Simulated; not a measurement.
**YAs (honeycomb monolayer): band edges against the vacuum level**

Wanted: ionisation potential and electron affinity of YAs (honeycomb monolayer) from density functionals and G0W0.

Program: an electronic-structure code. Level of theory: density functionals and G0W0, plane waves, PAW, Coulomb interaction cut off across the vacuum. Results are calculated unless marked as measured.

### Step 1. Set-up

The cell holds 2 atoms: 1 Y and 1 As. Its edges and angles: a = 4.699 Å, b = 4.699 Å, c = 23.200 Å, α = 90.0°, β = 90.0°, γ = 120.0°. Vacuum lies along c.

The structure was relaxed with PBE. The runs that relaxed it are not among those shown. The default PAW set here is soft_2. Its files were made with PBE. The Coulomb interaction is cut off across the vacuum.

### Step 2. PBE, 6×6×1 mesh

The cheap functional maps the bands first; the places of the edges decide which points the dearer methods must see.

This step: DFT, PBE, plane waves, PAW.

Contents of input.yaml:

```yaml
crystal:
  lattice:
    - [4.6985374882, 0.0, 0.0]
    - [-2.3492687441, 4.0690528254, 0.0]
    - [0.0, 0.0, 23.2]
  atoms:
    - { symbol: "Y", position: [0.3333333333, 0.6666666667, 0.4999703186] }
    - { symbol: As, position: [0.6666666667, 0.3333333333, 0.5000296814] }
  periodic: [true, true, false]
kpoints:
  mp_grid: { grid: [6, 6, 1] }
  band_path:
    path:
      - [0, 0, 0]
      - [0.5, 0, 0]
      - [0.3333333333333, 0.3333333333333, 0]
      - [0, 0, 0]
    npoints: 10
hamiltonian:
  xc: pbe
scf:
  occupations: { method: fermi_dirac, width: 0.02 }
  n_extra_bands: 4
output:
  eigenvalues: true
  write_density: true
  write_potential: true
  elf: true
  volumetric_format: npy
```

Run with:

```console
> dft run input.yaml --threads 8 --pin off --max-ram 13824MiB --backend cpu --events-out ev --progress --plain --runs-dir out
```

Numbers of over 12 decimals in the logs are rounded to 6 here.

Log:

```text
scf.n_extra_bands = 4 over 13 filled bands (N_el = 26.0): the run solves 17 bands
Engine: dft, aarch64-unknown-linux-gnu
Pseudopotentials: kind: paw
Pseudopotential: Y, paw, valence charge 11, recommended cutoff 420 eV (normal), Y.paw
Pseudopotential: As, paw, valence charge 15, recommended cutoff 420 eV (normal), As.paw
Functional definition: PBE
  parameter kappa = 0.804
  parameter beta = 0.066725
  exchange = pbe_x(kappa = kappa, mu = beta*pi^2/3)
  correlation = pbe_c(beta = beta)
Crystal: 2 atoms, lattice volume = 443.551 Å³
Basis set: ecut = 420 eV, 8675 PW (Γ)
Bands: 17, of which v1, the nominal top of the filled ones, is band 13 counted from 1 (12 counted from 0)
Symmetry: 6 space group operations
Space group: P3m1 (ITA 156), of the structure as read, at distance tolerance 7.6e-5 Å
k-points: 7 of 36 (time reversal used)
Non-local potential: Y, projectors of the file, l = 0: 3, l = 1: 2, l = 2: 2, l = 3: 1
Non-local potential: As, projectors of the file, l = 0: 2, l = 1: 2, l = 2: 3, l = 3: 1
PAW form: soft (Blöchl's): semilocal exchange-correlation on the pseudo side does not see the compensation charge
PAW one-centre angular grid: Y, 590 points (default); XC on 64 Gauss nodes
PAW one-centre angular grid: As, 590 points (default); XC on 64 Gauss nodes
Initial density: superposition of atomic densities (neutral atoms: chi_scale 0, normalization atom), corrected by the library's trained network
Initial wavefunctions: pseudopotential atomic-orbital guess
Functional: x = pbe(κ = 0.804, μ = 0.219515), c = pbe(β = 0.066725)
SCF iter   1: F=—  HF=-8705.569425 eV  |F-HF|=—  |Δ(HF+E_count)|=         —  Δρ=1.04e-3  dr2=5.49e-3  ethr=1.77e-3  ⟨swp⟩=9.4  Hψ=765  notcnv=0
preconditioner: auto → Resta (q_TF=auto, 1.700 Å⁻¹)  ε∞=1.8  [insulator: Δε(μ)=1.658 eV  Ē_g=5.555 eV  σ=0.020 eV  W_gap=1.00  n_scr=42 (ndim 8)  ℏωp=5.0 eV  f_vac=0.786  D(μ)=0.00/eV (n_scr^D=0)  ε∞_Penn≈1.8  vacuum switching on, ρ_ref=2.2e-3 e/Å³]
SCF iter   2: F=—  HF=-8705.568214 eV  |F-HF|=—  |Δ(HF+E_count)|=   1.21e-3  Δρ=4.61e-4  dr2=1.00e-3  ethr=2.11e-5  ⟨swp⟩=3.6  Hψ=332  notcnv=0
SCF iter   3: F=—  HF=-8705.568729 eV  |F-HF|=—  |Δ(HF+E_count)|=   5.15e-4  Δρ=1.03e-4  dr2=8.75e-5  ethr=3.86e-6  ⟨swp⟩=2.7  Hψ=211  notcnv=0
SCF iter   4: F=—  HF=-8705.568792 eV  |F-HF|=—  |Δ(HF+E_count)|=   6.31e-5  Δρ=3.93e-5  dr2=1.15e-5  ethr=3.36e-7  ⟨swp⟩=3.0  Hψ=235  notcnv=0
SCF iter   5: F=—  HF=-8705.568799 eV  |F-HF|=—  |Δ(HF+E_count)|=   7.44e-6  Δρ=1.09e-5  dr2=1.55e-6  ethr=4.44e-8  ⟨swp⟩=3.3  Hψ=239  notcnv=0
SCF iter   6: F=—  HF=-8705.568800 eV  |F-HF|=—  |Δ(HF+E_count)|=   9.15e-7  Δρ=4.30e-6  dr2=4.48e-7  ethr=5.96e-9  ⟨swp⟩=2.6  Hψ=171  notcnv=0
SCF iter   7: F=-8705.568800 eV  HF=-8705.568800 eV  |F-HF|=4.75e-8  |Δ(HF+E_count)|=   4.93e-8  Δρ=1.86e-6  dr2=1.27e-8  ethr=3.85e-10  ⟨swp⟩=3.7  Hψ=480  notcnv=0
SCF 1 converged in 7 iterations: F = -8705.568800 eV  dr2 = 1.27e-8
[...]
NSCF: frozen V_eff on 31 k-points
WARN: The output density's exchange-correlation potential varies sharply where the density is thin. Do not read a vacuum level from v_tot or v_xc, or from such a field of the output density. On a cell that repeats whose density bears no net charge and no dipole along the vacuum's axis use v_es (v_loc + v_h of the components); under efield.dipole_correction with no amplitude use v_es + v_field, which holds any externa [...]
SCF converged after 7 iterations
Free energy (F): -8705.568800 eV
Harris-Foulkes:  -8705.568800 eV  (|F-HF|=4.75e-8)
Internal energy: -8705.568800 eV  (E = F + TS)
E sigma→0 (E₀):  -8705.568800 eV
Fermi energy:    -3.652025 eV
--- Per-component energies (eV) ---
  E_band       = -689.357217
  E_kinetic    = 407.424226
  E_local      = -19308.703434  (includes V_loc(G=0)·N_el)
  E_nonlocal   = -621.027904
  E_hartree    = 9465.701450
  E_xc         = -251.986398
  E_vxc        = -277.428307  (∫ρ·V_xc dr)
  E_paw        = -4660.451055  (= ΣΔE_a)
  E_vpaw       = 178.969773  (= ΣTr[D̂ρ^β])
  E_aug_tail   = 0.000011  (compensation charges beyond the density's cutoff)
  E_ewald      = 6263.474304
  E_smearing   = -0.000000  (= −TS)
  E_closure    = -0.000000  (closes the sum)
  Σ components = -8705.568800   (vs F -8705.568800, Δ=0.00e0)
--- Band table (eV; the first three rows and the last of 7) ---
  k-point 0: bands = [... 9 lower, -13.3483, -5.5262, -5.5262, -4.7338, -2.8293, -1.5116, -1.5116, -0.5923]
  k-point 1: bands = [... 9 lower, -13.2329, -5.7459, -5.3216, -4.7760, -2.6273, -1.5913 (-1.5913°), -1.3788, -0.1530]
  k-point 2: bands = [... 9 lower, -12.9948, -5.9988, -4.8465, -4.8229, -2.2534, -1.7394, -1.1703, -1.1537]
  k-point 6: bands = [... 9 lower, -12.8096, -5.7139, -4.8648, -4.8379, -2.4703, -2.4082, -1.9626, -0.2699]
  ° read free of the cell's end (the report's vacuum.weakly_bound_levels)
```

Wall time 2.3 s (8 threads of Arm Neoverse V1, shared host); peak memory 0.74 GiB.

Numbers from this step:

```yaml
filled_bands: 13
gap: 1.668 eV
valence_top_at: M
conduction_bottom_at: Γ
least_direct_gap: 1.905 eV
cell_height: 23.2 Å
thickness_between_outer_atoms: 0.001377 Å
ionisation_potential_top_face: 4.499 eV
electron_affinity_top_face: 2.832 eV
```

The gap is indirect, with the least direct gap 0.24 eV higher.

Table of planar mean of the electrostatic potential energy by height above the sheet's middle:

height above the sheet's middle (Å), planar mean of the electrostatic potential energy (eV) and a bar from the least value:
```
     -6.5        0.0 ##############################
     -6.0        0.0 ##############################
     -5.5        0.0 ##############################
     -5.0        0.0 ##############################
     -4.5        0.0 ##############################
     -4.0        0.0 ##############################
     -3.5        0.0 ##############################
     -3.0        0.0 ##############################
     -2.5       -0.1 ##############################
     -2.0       -0.4 #############################
     -1.5       -1.2 ###########################
     -1.0       -3.9 #####################
     -0.5      -10.2 #####
      0.0      -12.2 
      0.5      -10.2 #####
      1.0       -3.9 #####################
      1.5       -1.2 ###########################
      2.0       -0.4 #############################
      2.5       -0.1 ##############################
      3.0        0.0 ##############################
      3.5        0.0 ##############################
      4.0        0.0 ##############################
      4.5        0.0 ##############################
      5.0        0.0 ##############################
      5.5        0.0 ##############################
      6.0        0.0 ##############################
      6.5        0.0 ##############################
```

### Step 3. HSE06, 3×3×1 mesh

HSE06 mixes in a quarter of exact exchange at short range. Exchange couples all pairs of k points, which makes a full band path dear, so levels are read on the mesh and at chosen points.

This step: DFT, HSE06, plane waves, PAW.

Contents of input.yaml:

```yaml
crystal:
  lattice:
    - [4.6985374882, 0.0, 0.0]
    - [-2.3492687441, 4.0690528254, 0.0]
    - [0.0, 0.0, 23.2]
  atoms:
    - { symbol: "Y", position: [0.3333333333, 0.6666666667, 0.4999703186] }
    - { symbol: As, position: [0.6666666667, 0.3333333333, 0.5000296814] }
  periodic: [true, true, false]
kpoints:
  mp_grid: { grid: [3, 3, 1] }
  band_path:
    path: [[0.0, 0.0, 0.0], [0.5, 0.0, 0.0], [0.3333333333, 0.3333333333, 0.0]]
    npoints: 1
hamiltonian:
  xc: hse06
scf:
  occupations: { method: fixed }
  n_extra_bands: 4
  convergence: { dr2_threshold: 1.0e-10 }
output:
  eigenvalues: true
```

Log:

```text
[...]
davidson cushion auto → on  (no smearing: the cushion is to keep the highest requested band from converging to the state above it; pin scf.eigensolver.cushion to override)
Crystal: 2 atoms, lattice volume = 443.551 Å³
Basis set: ecut = 420 eV, 8675 PW (Γ)
Bands: 17, of which v1, the nominal top of the filled ones, is band 13 counted from 1 (12 counted from 0)
Symmetry: 6 space group operations
[...]
k-points: 3 of 9 (time reversal used)
[...]
SCF iter   1: F=—  HF=-8705.592638 eV  |F-HF|=—  |Δ(HF+E_count)|=         —  Δρ=1.08e-3  dr2=7.07e-3  ethr=1.77e-3  ⟨swp⟩=9.3  Hψ=229  notcnv=0
[...]
SCF iter   3: F=-8705.593903 eV  HF=-8705.593798 eV  |F-HF|=1.05e-4  |Δ(HF+E_count)|=   5.37e-4  Δρ=1.35e-4  dr2=7.97e-5  ethr=1.77e-6  ⟨swp⟩=4.3  Hψ=146  notcnv=0
SCF 1 stopped early in 3 iterations: F = -8705.593903 eV  dr2 = 7.97e-5
[...]
SCF 3 converged in 9 iterations: F = -8709.425487 eV  dr2 = 6.99e-11
hybrid outer 2: dexx = +2.642e-6 eV, tail = 1.47e-8 eV, Δε = 6.37e-3 eV (about 1.46e-4 eV left of the loop's levels)
NSCF: frozen V_eff on 3 k-points
hybrid SCF converged: 2 outer / 16 inner (+3 warm-up), last move |dexx| = 2.64e-6 eV, tail = 1.47e-8 eV
Stability not checked: this state was not tested for a lower state beside it, because the functional holds exact exchange (a hybrid, or Hartree-Fock), whose exchange loop this test does not read (fock_operator; see scf.lower_state_search)
Free energy (F): -8709.425487 eV
Frozen-core exchange: fock
[...]
Internal energy: -8709.425487 eV  (E = F + TS)
E sigma→0 (E₀):  -8709.425487 eV
Fermi energy:    -5.197813 eV
[...]
--- Band table (eV) ---
  k-point 0: bands = [... 9 lower, -14.7114, -6.1357, -6.1357, -5.1978, -2.5203, -0.9812, -0.9812, -0.2961]
  k-point 1: bands = [... 9 lower, -14.3027, -6.6443, -5.3718, -5.2775, -1.8286, -1.2579, -0.8350, -0.8157]
  k-point 2: bands = [... 9 lower, -14.0893, -6.3242, -5.4640, -5.2592, -2.2201, -2.0621, -1.4547, 0.2689]
  the weakly bound empty levels are not read free of the cell's end (exact_exchange)
```

Elapsed: 15 s, on 8 threads; peak memory 1.1 GiB; 93 s of CPU time.

This step gave:

| Property | Result |
| --- | --- |
| gap | 2.512 eV |
| valence top at | M |
| conduction bottom at | Γ |
| least direct gap | 2.678 eV |
| cell height | 23.2 Å |
| thickness between outer atoms | 0.001377 Å |
| ionisation potential (top face) | 5.035 eV |
| electron affinity (top face) | 2.523 eV |
| exact-exchange fraction | 0.25 |

The gap stands +0.84 eV against PBE.

### Step 4. PBE0, 3×3×1 mesh

PBE0 differs from HSE06 by long-range exchange, so the pair shows what that tail is worth.

This step: DFT, PBE0, plane waves, PAW.

Changes to input.yaml since step 3:

```diff
@@ -15,3 +15,3 @@
 hamiltonian:
-  xc: hse06
+  xc: pbe0
 scf:
@@ -19,3 +19,2 @@
   n_extra_bands: 4
-  convergence: { dr2_threshold: 1.0e-10 }
 output:
```

Log:

```text
[...]
Crystal: 2 atoms, lattice volume = 443.551 Å³
Basis set: ecut = 420 eV, 8675 PW (Γ)
Bands: 17, of which v1, the nominal top of the filled ones, is band 13 counted from 1 (12 counted from 0)
Symmetry: 6 space group operations
[...]
k-points: 3 of 9 (time reversal used)
[...]
SCF iter   1: F=—  HF=-8705.592608 eV  |F-HF|=—  |Δ(HF+E_count)|=         —  Δρ=1.07e-3  dr2=7.02e-3  ethr=1.77e-3  ⟨swp⟩=9.3  Hψ=229  notcnv=0
[...]
Internal energy: -8709.143420 eV  (E = F + TS)
E sigma→0 (E₀):  -8709.143420 eV
Fermi energy:    -5.578564 eV
[...]
--- Band table (eV) ---
  k-point 0: bands = [... 9 lower, -15.1409, -6.5324, -6.5324, -5.5786, -2.1804, -0.6105, -0.6105, -0.0901]
  k-point 1: bands = [... 9 lower, -14.7285, -7.0464, -5.7437, -5.6580, -1.4651, -0.8909, -0.4818, -0.4675]
  k-point 2: bands = [... 9 lower, -14.5130, -6.7011, -5.8486, -5.6371, -1.8845, -1.7166, -1.0781, 0.6364]
  the weakly bound empty levels are not read free of the cell's end (exact_exchange)
[key lines of the parts left out:]
Free energy (F): -8709.143420 eV
```

Run time: 15 s. Hardware: 8 threads; peak memory 1.1 GiB.

Numbers from this step:

```
gap                             : 3.196 eV
valence top at                  : M
conduction bottom at            : Γ
least direct gap                : 3.398 eV
ionisation potential (top face) : 5.378 eV
electron affinity (top face)    : 2.183 eV
```

The gap stands +1.53 eV against PBE.

### Step 5. G0W0@PBE, 109 bands, 6×6×1 mesh

Now the one-shot GW correction: screening in the RPA, then the self-energy of the levels asked for.

This step: G0W0 on PBE, plane waves, PAW.

Contents of input.yaml:

```yaml
crystal:
  lattice:
    - [4.6985374882, 0.0, 0.0]
    - [-2.3492687441, 4.0690528254, 0.0]
    - [0.0, 0.0, 23.2]
  atoms:
    - { symbol: "Y", position: [0.3333333333, 0.6666666667, 0.4999703186] }
    - { symbol: As, position: [0.6666666667, 0.3333333333, 0.5000296814] }
  periodic: [true, true, false]
kpoints:
  mp_grid: { grid: [6, 6, 1] }
hamiltonian:
  xc: pbe
scf:
  occupations: { method: fixed }
gw:
  n_empty_bands: 96
  ecut_chi: 21.0
  qp_bands: [v2, c2]
  qp_kpoints: band_edges
  screening: { model: contour_deformation }
```

Log:

```text
[...]
Crystal: 2 atoms, lattice volume = 443.551 Å³
Basis set: ecut = 420 eV, 8675 PW (Γ)
Bands: 17, of which v1, the nominal top of the filled ones, is band 13 counted from 1 (12 counted from 0)
Symmetry: 6 space group operations
[...]
k-points: 7 of 36 (time reversal used)
[...]
4    15     -1.8499    -7.3301    -3.9213   -12.5747  0.7145    -0.4241    -0.5266  root ?
[...]
6    12     -4.8648   -14.4041     1.9204   -11.9139  0.7386    -5.4461    -5.4345  root
     6    13     -4.8379   -13.1910     1.3951   -11.3155  0.7253    -5.3267    -5.3183  root
     6    14     -2.4703    -8.8915    -2.9370   -13.2421  0.7446    -0.9792    -1.0566  root
     6    15     -2.4082    -6.6428    -3.4045   -11.2555  0.7351    -1.1363    -1.2000  root
[key lines of the parts left out:]
SCF converged after 7 iterations
Free energy (F): -8705.568800 eV
Fermi energy:    -4.496765 eV
```

The job ended after 14 s (8 threads; peak memory 1.7 GiB; 1.7 min of CPU time).

This step gave:

```yaml
bands_summed: 109
plane_waves_in_the_screening_matrix: 95
g0w0_gap_on_the_mesh: 2.658 eV
k_of_the_valence_top: 0, -0.5, 0
k_of_the_conduction_bottom: 0, 0, 0
starting_gap_on_the_mesh: 1.668 eV
least_direct_g0w0_gap_on_the_computed_points: 3.371 eV
```

The gap on the mesh goes from 1.67 eV to 2.66 eV, a correction of +0.99 eV. Between the two edge states, bare exchange in place of the xc potential would open the gap by 5.94 eV, and correlation takes back 4.95 eV.

[end of part 1 of 2]

[Paths, hosts, dates, memory and timing lines, banners, echoed tables and standing remarks are left out of the program output.]

[Logs are printed without paths, hosts, clocks, repeated set-up lines and the standing remarks that a program may print on its own settings, such as how far it seeks lower states.]

[Runs of the session that timed out or met a known fault of the program may be left out.]

[Cells called generated may have been cut or substituted from an entry of the Crystallography Open Database or the Materials Project.]

[Hosts, paths, dates, database ids (printed as entryN), source tags and the programs' standing remarks are cut or masked in the printed files.]
